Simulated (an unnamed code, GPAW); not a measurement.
# STM contrast on In2SSe monolayer

Wanted: filled- and empty-state images of In2SSe monolayer, with its work function.

Calculated with GPAW 26.7.0 and the unnamed code; unnamed-code plane waves; layer without images along its normal, relaxation of atoms and in-plane cell, in the first sound run; inputs show where later runs differ.

## Step 1: Starting point

The cell holds 4 atoms: 1 Se, 2 In and 1 S. Its edges and angles: a = 4.017 Å, b = 4.017 Å, c = 19.055 Å, α = 90.0°, β = 90.0°, γ = 120.0°. Vacuum lies along c.

## Step 2: Relaxation

The atoms are relaxed first, since the surface dipole, and with it the work function, follows the positions of the outer layers.

Input file input.yaml:

```yaml
crystal:
  lattice:
    - [4.017, 0.0, 0.0]
    - [-2.0085, 3.478824047, 0.0]
    - [0.0, 0.0, 19.0554838417]
  atoms:
    - { symbol: Se, position: [0.3333333333, 0.6666666667, 0.3673483213] }
    - { symbol: In, position: [0.0, 0.0, 0.4346299018] }
    - { symbol: In, position: [0.0, 0.0, 0.5836683635] }
    - { symbol: S, position: [0.3333333333, 0.6666666667, 0.6326516787] }
  periodic: [true, true, false]
kpoints:
  mp_grid: { grid: [9, 9, 1] }
hamiltonian:
  xc: pbe
scf:
  occupations: { method: fermi_dirac, width: 0.05 }
relax:
  f_tol: 0.01
  max_steps: 90
  cell: {}
```

Launch:

```
> dft run input.yaml --threads 4 --pin off --max-ram 8192MiB --backend cpu --events-out ev --progress --plain --runs-dir out
```

Numbers of over 12 decimals in the logs are rounded to 6 here.

The log of the run:

```text
Warning: crystal.periodic: the lattice vector that does not repeat stood 0.000° off the slab's normal, 19.055 Å along it as the deck builds it. The run solves the slab on a vector along the normal, 33.911 Å long, with every atom where it was (on the deck's vector they left 14.00 Å outside them, and the widest stretch free of ions among them is 2.84 Å). A fractional position that the run reports is one of the run's ce [...]
crystal.periodic: the lattice vector that does not repeat stood 0.000° off the slab's normal, 19.055 Å along it as the deck builds it. The run solves the slab on a vector along the normal, 33.911 Å long, with every atom where it was (on the deck's vector they left 14.00 Å outside them, and the widest stretch free of ions among them is 2.84 Å). A fractional position that the run reports is one of the run's cell, which [...]
Engine: dft, x86_64-unknown-linux-gnu
Pseudopotentials: kind: paw
Pseudopotential: Se, paw, valence charge 16, recommended cutoff 420 eV (normal), Se.paw
Pseudopotential: In, paw, valence charge 13, recommended cutoff 420 eV (normal), In.paw
Pseudopotential: S, paw, valence charge 6, recommended cutoff 420 eV (normal), S.paw
Functional definition: PBE
  parameter kappa = 0.804
  parameter beta = 0.066725
  exchange = pbe_x(kappa = kappa, mu = beta*pi^2/3)
  correlation = pbe_c(beta = beta)
Crystal: 4 atoms, lattice volume = 473.887 Å³
Basis set: ecut = 420 eV, 9317 PW (Γ), exchange–correlation on 54×54×480 points (8 copies of the dense FFT grid, shifted against one another)
Bands: 29, of which v1, the nominal top of the filled ones, is band 24 counted from 1 (23 counted from 0)
Symmetry: 6 space group operations
Space group: P3m1 (ITA 156), of the structure as read, at distance tolerance 7.8e-5 Å
k-points: 12 of 81 (time reversal used)
Non-local potential: Se, projectors of the file, l = 0: 2, l = 1: 2, l = 2: 3, l = 3: 1
Non-local potential: In, projectors of the file, l = 0: 2, l = 1: 2, l = 2: 2, l = 3: 2
Non-local potential: S, projectors of the file, l = 0: 2, l = 1: 2, l = 2: 2
PAW form: soft (Blöchl's): semilocal exchange-correlation on the pseudo side does not see the compensation charge
PAW one-centre angular grid: Se, 590 points (default); XC on 64 Gauss nodes
PAW one-centre angular grid: In, 590 points (default); XC on 64 Gauss nodes
PAW one-centre angular grid: S, 110 points (default); XC on 64 Gauss nodes
Initial density: superposition of atomic densities (neutral atoms: chi_scale 0, normalization atom), corrected by the library's trained network
Initial wavefunctions: pseudopotential atomic-orbital guess
Functional: x = pbe(κ = 0.804, μ = 0.219515), c = pbe(β = 0.066725)
SCF iter   1: F=—  HF=-17568.820085 eV  |F-HF|=—  |Δ(HF+E_count)|=         —  Δρ=1.25e-3  dr2=5.80e-2  ethr=1.77e-3  ⟨swp⟩=11.6  Hψ=2195  notcnv=0
preconditioner: auto → Resta (q_TF=auto, 1.863 Å⁻¹)  ε∞=1.6  [insulator: Δε(μ)=1.138 eV  Ē_g=13.604 eV  σ=0.050 eV  W_gap=1.00  n_scr=50 (ndim 8)  ℏωp=10.5 eV  f_vac=0.743  D(μ)=0.00/eV (n_scr^D=0)  ε∞_Penn≈1.6  vacuum switching on, ρ_ref=1.3e-2 e/Å³]
SCF iter   2: F=—  HF=-17568.839302 eV  |F-HF|=—  |Δ(HF+E_count)|=   1.92e-2  Δρ=1.80e-3  dr2=2.40e-1  ethr=1.21e-4  ⟨swp⟩=4.9  Hψ=854  notcnv=0  defer=9
SCF iter   3: F=—  HF=-17568.814732 eV  |F-HF|=—  |Δ(HF+E_count)|=   2.46e-2  Δρ=2.93e-4  dr2=1.73e-3  ethr=1.21e-4  ⟨swp⟩=3.9  Hψ=506  notcnv=0  defer=9
SCF iter   4: F=—  HF=-17568.815275 eV  |F-HF|=—  |Δ(HF+E_count)|=   5.43e-4  Δρ=1.86e-4  dr2=3.42e-4  ethr=3.61e-6  ⟨swp⟩=3.5  Hψ=840  notcnv=0  defer=8
SCF iter   5: F=—  HF=-17568.815407 eV  |F-HF|=—  |Δ(HF+E_count)|=   1.32e-4  Δρ=7.79e-5  dr2=3.01e-5  ethr=7.13e-7  ⟨swp⟩=2.7  Hψ=568  notcnv=0  defer=8
SCF iter   6: F=—  HF=-17568.815522 eV  |F-HF|=—  |Δ(HF+E_count)|=   1.15e-4  Δρ=3.44e-5  dr2=1.50e-5  ethr=6.27e-8  ⟨swp⟩=3.3  Hψ=787  notcnv=0  defer=8
SCF iter   7: F=—  HF=-17568.815519 eV  |F-HF|=—  |Δ(HF+E_count)|=   2.82e-6  Δρ=1.13e-5  dr2=9.26e-7  ethr=3.13e-8  ⟨swp⟩=2.5  Hψ=610  notcnv=0  defer=8
SCF iter   8: F=-17568.815519 eV  HF=-17568.815519 eV  |F-HF|=3.30e-8  |Δ(HF+E_count)|=   1.64e-7  Δρ=2.72e-6  dr2=6.31e-8  ethr=2.08e-10  ⟨swp⟩=5.5  Hψ=1955  notcnv=0
SCF 1 converged in 8 iterations: F = -17568.815519 eV  dr2 = 6.31e-8
  greatest PAW one-centre occupation: 1.000 electrons in one spin orbital (limit 2), on the Se atom at site 0 (counted from 0), in its partial waves of l = 2
relax step   1: F+E_penalty+E_count = -17568.81551909 eV  Δ(F+E_penalty+E_count) = +0.000e0 eV  max|allowed force component| = 1.050e0 eV/Å  Δτ_max = 0.0000 Å  P = +1.786 N/m  Ω = 473.887 Å³  fix = [c, alpha, beta]  reactions: c +0.000 N/m  (8 SCF iters, dr2 threshold 1.00e-7 eV, accepted)
Crystal: 4 atoms, lattice volume = 470.824 Å³
Basis set: ecut = 420 eV, 9281 PW (Γ), exchange–correlation on 54×54×480 points (8 copies of the dense FFT grid, shifted against one another)
Initial density: handed on by an earlier stage of this run
Initial wavefunctions: those handed on with the density
iter 1 solved again at ethr=3.92e-4 eV; its pass at ethr=3.10e-3 eV (dr2=1.88e-1 eV) is discarded
SCF iter   1: F=—  HF=-17568.931291 eV  |F-HF|=—  |Δ(HF+E_count)|=         —  Δρ=2.94e-3  dr2=1.85e-1  ethr=3.92e-4  ⟨swp⟩=2.0  Hψ=2348  notcnv=0
preconditioner: auto → Resta (q_TF=auto, 1.865 Å⁻¹)  ε∞=1.6  [insulator: Δε(μ)=1.589 eV  Ē_g=13.387 eV  σ=0.050 eV  W_gap=1.00  n_scr=50 (ndim 8)  ℏωp=10.5 eV  f_vac=0.736  D(μ)=0.00/eV (n_scr^D=0)  ε∞_Penn≈1.6  vacuum switching on, ρ_ref=1.3e-2 e/Å³]
SCF iter   2: F=—  HF=-17568.946903 eV  |F-HF|=—  |Δ(HF+E_count)|=   1.56e-2  Δρ=3.23e-3  dr2=4.66e-1  ethr=3.85e-4  ⟨swp⟩=5.8  Hψ=736  notcnv=0  recentre
SCF iter   3: F=—  HF=-17568.908223 eV  |F-HF|=—  |Δ(HF+E_count)|=   3.87e-2  Δρ=1.81e-3  dr2=6.07e-2  ethr=3.85e-4  ⟨swp⟩=4.8  Hψ=651  notcnv=0  defer=7
SCF iter   4: F=—  HF=-17568.898644 eV  |F-HF|=—  |Δ(HF+E_count)|=   9.58e-3  Δρ=7.68e-4  dr2=2.88e-3  ethr=1.27e-4  ⟨swp⟩=3.6  Hψ=624  notcnv=0  defer=9
SCF iter   5: F=—  HF=-17568.898339 eV  |F-HF|=—  |Δ(HF+E_count)|=   3.05e-4  Δρ=2.09e-4  dr2=2.38e-4  ethr=6.00e-6  ⟨swp⟩=2.8  Hψ=642  notcnv=0  defer=9
SCF iter   6: F=—  HF=-17568.898342 eV  |F-HF|=—  |Δ(HF+E_count)|=   3.02e-6  Δρ=6.64e-5  dr2=3.21e-5  ethr=4.96e-7  ⟨swp⟩=3.1  Hψ=681  notcnv=0  defer=9
SCF iter   7: F=—  HF=-17568.898342 eV  |F-HF|=—  |Δ(HF+E_count)|=   2.54e-7  Δρ=1.89e-5  dr2=1.60e-6  ethr=6.68e-8  ⟨swp⟩=3.2  Hψ=627  notcnv=0  defer=9
SCF iter   8: F=-17568.898343 eV  HF=-17568.898343 eV  |F-HF|=4.85e-8  |Δ(HF+E_count)|=   1.09e-6  Δρ=5.59e-6  dr2=1.27e-7  ethr=8.33e-10  ⟨swp⟩=6.7  Hψ=1661  notcnv=0
SCF 2 converged in 8 iterations: F = -17568.898343 eV  dr2 = 1.27e-7
relax step   2: F+E_penalty+E_count = -17568.89834303 eV  Δ(F+E_penalty+E_count) = -8.282e-2 eV  max|allowed force component| = 5.377e-1 eV/Å  Δτ_max = 0.1935 Å  P = -0.834 N/m  Ω = 470.824 Å³  energy of the carried Pulay correction = +1.433e-4 eV  fix = [c, alpha, beta]  reactions: c -0.000 N/m  (8 SCF iters, dr2 threshold 4.00e-7 eV, accepted)
Crystal: 4 atoms, lattice volume = 472.583 Å³
iter 1 solved again at ethr=2.05e-5 eV; its pass at ethr=3.10e-3 eV (dr2=9.85e-3 eV) is discarded
SCF iter   1: F=—  HF=-17568.919465 eV  |F-HF|=—  |Δ(HF+E_count)|=         —  Δρ=9.98e-4  dr2=1.04e-2  ethr=2.05e-5  ⟨swp⟩=3.2  Hψ=2200  notcnv=0
preconditioner: auto → Resta (q_TF=auto, 1.864 Å⁻¹)  ε∞=1.6  [insulator: Δε(μ)=1.468 eV  Ē_g=13.467 eV  σ=0.050 eV  W_gap=1.00  n_scr=50 (ndim 8)  ℏωp=10.5 eV  f_vac=0.739  D(μ)=0.00/eV (n_scr^D=0)  ε∞_Penn≈1.6  vacuum switching on, ρ_ref=1.3e-2 e/Å³]
SCF iter   2: F=—  HF=-17568.917847 eV  |F-HF|=—  |Δ(HF+E_count)|=   1.62e-3  Δρ=6.73e-4  dr2=8.32e-3  ethr=2.05e-5  ⟨swp⟩=3.8  Hψ=676  notcnv=0
SCF iter   3: F=—  HF=-17568.917327 eV  |F-HF|=—  |Δ(HF+E_count)|=   5.20e-4  Δρ=4.20e-4  dr2=6.13e-3  ethr=1.73e-5  ⟨swp⟩=3.5  Hψ=520  notcnv=0
SCF iter   4: F=—  HF=-17568.916794 eV  |F-HF|=—  |Δ(HF+E_count)|=   5.33e-4  Δρ=1.99e-4  dr2=5.95e-4  ethr=1.28e-5  ⟨swp⟩=1.5  Hψ=430  notcnv=0
SCF iter   5: F=—  HF=-17568.916665 eV  |F-HF|=—  |Δ(HF+E_count)|=   1.29e-4  Δρ=8.47e-5  dr2=8.98e-5  ethr=1.24e-6  ⟨swp⟩=2.4  Hψ=586  notcnv=0
SCF iter   6: F=—  HF=-17568.916656 eV  |F-HF|=—  |Δ(HF+E_count)|=   8.72e-6  Δρ=2.60e-5  dr2=3.48e-6  ethr=1.87e-7  ⟨swp⟩=2.6  Hψ=592  notcnv=0
SCF iter   7: F=—  HF=-17568.916656 eV  |F-HF|=—  |Δ(HF+E_count)|=   1.33e-7  Δρ=8.60e-6  dr2=5.02e-7  ethr=7.25e-9  ⟨swp⟩=2.8  Hψ=641  notcnv=0
SCF iter   8: F=-17568.916656 eV  HF=-17568.916656 eV  |F-HF|=6.52e-9  |Δ(HF+E_count)|=   8.42e-8  Δρ=1.38e-6  dr2=1.09e-8  ethr=8.33e-10  ⟨swp⟩=6.0  Hψ=1443  notcnv=0
SCF 3 converged in 8 iterations: F = -17568.916656 eV  dr2 = 1.09e-8
relax step   3: F+E_penalty+E_count = -17568.91665621 eV  Δ(F+E_penalty+E_count) = -1.831e-2 eV  max|allowed force component| = 1.589e-1 eV/Å  Δτ_max = 0.0394 Å  P = -0.063 N/m  Ω = 472.583 Å³  energy of the carried Pulay correction = +6.092e-5 eV  fix = [c, alpha, beta]  reactions: c -0.000 N/m  (8 SCF iters, dr2 threshold 4.00e-7 eV, accepted)
[...]
relax step   4: F+E_penalty+E_count = -17568.91848118 eV  Δ(F+E_penalty+E_count) = -1.825e-3 eV  max|allowed force component| = 1.642e-2 eV/Å  Δτ_max = 0.0138 Å  P = -0.051 N/m  Ω = 471.003 Å³  energy of the carried Pulay correction = +1.349e-4 eV  fix = [c, alpha, beta]  reactions: c -0.000 N/m  (6 SCF iters, dr2 threshold 4.00e-7 eV, accepted)
[...]
relax step   5: F+E_penalty+E_count = -17568.91852998 eV  Δ(F+E_penalty+E_count) = -4.880e-5 eV  max|allowed force component| = 1.835e-3 eV/Å  Δτ_max = 0.0020 Å  P = -0.017 N/m  Ω = 470.775 Å³  energy of the carried Pulay correction = +1.456e-4 eV  fix = [c, alpha, beta]  reactions: c -0.000 N/m  (5 SCF iters, dr2 threshold 1.69e-8 eV, accepted)
Initial wavefunctions: pseudopotential atomic-orbital guess (no wavefunctions were taken with the density)
iter 1 solved again at ethr=2.56e-7 eV; its pass at ethr=3.10e-3 eV (dr2=1.23e-4 eV) is discarded
SCF iter   1: F=—  HF=-17568.918396 eV  |F-HF|=—  |Δ(HF+E_count)|=         —  Δρ=5.23e-6  dr2=3.66e-8  ethr=2.56e-7  ⟨swp⟩=5.0  Hψ=3579  notcnv=0
eigensolver tolerance schedule: the retry pair's looser diagonalisation over-reported the residual by 3366.48 of it (diagonalisation noise at 0.39 of the residual, at the tolerance the schedule requests for it); recorded, not acted on — ethr = c·dr2/N_el stays at c = 1.0e-1
SCF iter   2: F=—  HF=-17568.918390 eV  |F-HF|=—  |Δ(HF+E_count)|=   6.23e-6  Δρ=2.75e-6  dr2=2.65e-8  ethr=7.62e-11  ⟨swp⟩=4.7  Hψ=1159  notcnv=0
SCF iter   3: F=—  HF=-17568.918390 eV  |F-HF|=—  |Δ(HF+E_count)|=   1.61e-8  Δρ=1.70e-6  dr2=1.18e-7  ethr=5.52e-11  ⟨swp⟩=3.0  Hψ=690  notcnv=0  recentre
SCF iter   4: F=—  HF=-17568.918390 eV  |F-HF|=—  |Δ(HF+E_count)|=   9.20e-9  Δρ=5.89e-7  dr2=5.77e-9  ethr=5.52e-11  ⟨swp⟩=2.5  Hψ=446  notcnv=0
SCF iter   5: F=—  HF=-17568.918390 eV  |F-HF|=—  |Δ(HF+E_count)|=  2.11e-10  Δρ=2.84e-7  dr2=3.93e-10  ethr=1.20e-11  ⟨swp⟩=2.6  Hψ=515  notcnv=0
SCF iter   6: F=—  HF=-17568.918390 eV  |F-HF|=—  |Δ(HF+E_count)|=  3.82e-10  Δρ=8.23e-8  dr2=3.41e-11  ethr=1.00e-12  ⟨swp⟩=2.7  Hψ=606  notcnv=0
SCF iter   7: F=-17568.918390 eV  HF=-17568.918390 eV  |F-HF|=2.18e-11  |Δ(HF+E_count)|=  9.09e-11  Δρ=2.93e-8  dr2=5.43e-12  ethr=1.00e-12  ⟨swp⟩=8.2  Hψ=2030  notcnv=0
SCF 6 converged in 7 iterations: F = -17568.918390 eV  dr2 = 5.43e-12
relax step   6: F+E_penalty+E_count = -17568.91839008 eV  Δ(F+E_penalty+E_count) = +1.399e-4 eV  max|allowed force component| = 1.853e-3 eV/Å  Δτ_max = 0.0000 Å  P = -0.018 N/m  Ω = 470.775 Å³  fix = [c, alpha, beta]  reactions: c -0.000 N/m  stress off target by 1.77e-2 N/m on what of the cell is left free  SCF on the basis re-selected at this cell (its energy is not comparable with the rows above)  (7 SCF iters)
basis re-selected at this cell: Δ(F+E_penalty+E_count) = +1.399e-4 eV, ΔP = -0.001 N/m vs the last step (what re-selecting the basis moved, of the pressure what is left beyond the Pulay correction that the steps carried, after the strain that the cell walked since its last selection, with what the two solves' SCF thresholds leave and, on support functions, any second-order correction that the steps lacked; it is no m [...]
SCF converged after 7 iterations
Free energy (F): -17568.918390 eV
Harris-Foulkes:  -17568.918390 eV  (|F-HF|=2.18e-11)
Internal energy: -17568.918390 eV  (E = F + TS)
E sigma→0 (E₀):  -17568.918390 eV
Entropy (-TS):   -0.000000 eV (-0.000 meV/atom)
Fermi energy:    -5.315793 eV
--- Per-component energies (eV) ---
  E_band       = -1115.225590
  E_kinetic    = 708.644181
  E_local      = -97230.250375  (includes V_loc(G=0)·N_el)
  E_nonlocal   = 167.534703
  E_hartree    = 48007.369130
  E_xc         = -630.281886
  E_vxc        = -381.952072  (∫ρ·V_xc dr)
  E_paw        = -10822.227454  (= ΣΔE_a)
  E_vpaw       = -393.939638  (= ΣTr[D̂ρ^β])
  E_aug_tail   = -0.000547  (compensation charges beyond the density's cutoff)
  E_ewald      = 42230.293858
  E_smearing   = -0.000000  (= −TS)
  E_closure    = -0.000000  (closes the sum)
  Σ components = -17568.918390   (vs F -17568.918390, Δ=0.00e0)
--- Forces (eV/Å), atoms counted from 1 ---
  atom   1  Se     0.00000000    -0.00000000     0.00185283
  atom   2  In     0.00000000     0.00000000    -0.00078854
  atom   3  In    -0.00000000     0.00000000    -0.00072134
  atom   4  S      0.00000000    -0.00000000    -0.00034343
  max |Σ_I F_I| component: 4.85e-7 eV/Å
--- 2D stress c σ (N/m, compression-positive) ---
       -0.017734      -0.000000      -0.000000
        0.000000      -0.017734       0.000000
       -0.000000       0.000000      -0.000000
  P = ½ c Tr σ = -0.0177 N/m
--- Relaxed structure (5 steps of the walk, 5 accepted, 1 SCFs on fresh bases) ---
  F+E_penalty+E_count = -17568.91839008 eV   max|allowed force component| = 1.853e-3 eV/Å   (the final SCF, on the basis selected at the relaxed cell)
  cell:  # Å, volume = 470.7754 Å³
    - [4.003792, 0.0, 0]
    - [-2.001896, 3.467385, 0]
    - [0, 0, 33.910968]
  atoms:
    - { symbol: Se, position: [0.333333, 0.666667, 0.204390] }
    - { symbol: In, position: [-1.0493356901083598e-18, 3.700743415201776e-17, 0.243261] }
    - { symbol: In, position: [-1.4951464914562546e-18, 3.700743415201776e-17, 0.326597] }
    - { symbol: S, position: [0.333333, 0.666667, 0.359888] }
```

Elapsed: 15 s, on 4 threads of Intel Xeon Platinum 8488C (Sapphire Rapids), shared host; peak memory 0.87 GiB; 55 s of CPU time.

The steps of the relaxation:

| step | energy less that of the first step (eV) | largest force component (eV/Å) | volume (Å³) |
| --- | --- | --- | --- |
| 1 | 0.0000 | 1.0504 | 473.89 |
| 2 | -0.0828 | 0.5377 | 470.82 |
| 3 | -0.1011 | 0.1589 | 472.58 |
| 4 | -0.1030 | 0.0164 | 471.00 |
| 5 | -0.1030 | 0.0018 | 470.78 |
| 6* | -0.1029 | 0.0019 | 470.78 |

Relaxation steps marked * repeat the geometry before them on a plane-wave basis chosen anew for their cell, so energy and pressure can jump there.

The run keeps the 6 symmetry operations that it works with, so distortions that break them were not tested.

| cell as run | before | after | change |
| --- | --- | --- | --- |
| a (Å) | 4.017 | 4.004 | -0.3 % |
| b (Å) | 4.017 | 4.004 | -0.3 % |

The atoms that moved most (Å, along periodic axes as changes of fractional coordinates times the final cell, across vacuum about the mean position):

| atom | dx | dy | dz | length |
| --- | --- | --- | --- | --- |
| S4 | 0.000 | 0.000 | 0.149 | 0.149 |
| Se1 | 0.000 | 0.000 | -0.069 | 0.069 |
| In3 | 0.000 | 0.000 | -0.047 | 0.047 |
| In2 | 0.000 | 0.000 | -0.033 | 0.033 |

The relaxed structure:

```cif
data_structure
_symmetry_space_group_name_H-M 'P 1'
_symmetry_Int_Tables_number 1
_cell_length_a 4.0038
_cell_length_b 4.0038
_cell_length_c 33.9110
_cell_angle_alpha 90.000
_cell_angle_beta 90.000
_cell_angle_gamma 120.000
_cell_volume 470.78
loop_
_atom_site_label
_atom_site_type_symbol
_atom_site_fract_x
_atom_site_fract_y
_atom_site_fract_z
_atom_site_occupancy
Se1 Se 0.33333 0.66667 0.20439 1
In2 In 0.00000 0.00000 0.24326 1
In3 In 0.00000 0.00000 0.32660 1
S4 S 0.33333 0.66667 0.35989 1
```

This step gave:

```
free energy         : -17568.9184 eV
gap by band count   : 1.503 eV
symmetry operations : 6
```

The relaxation lowered the energy of the cell by 0.103 eV.

[end of part 1 of 3]

[Logs are printed without paths, hosts, clocks, repeated set-up lines and the standing remarks that a program may print on its own settings, such as how far it seeks lower states.]

[Hosts, paths, dates, database ids (printed as entryN), source tags and the programs' standing remarks are cut or masked in the printed files.]
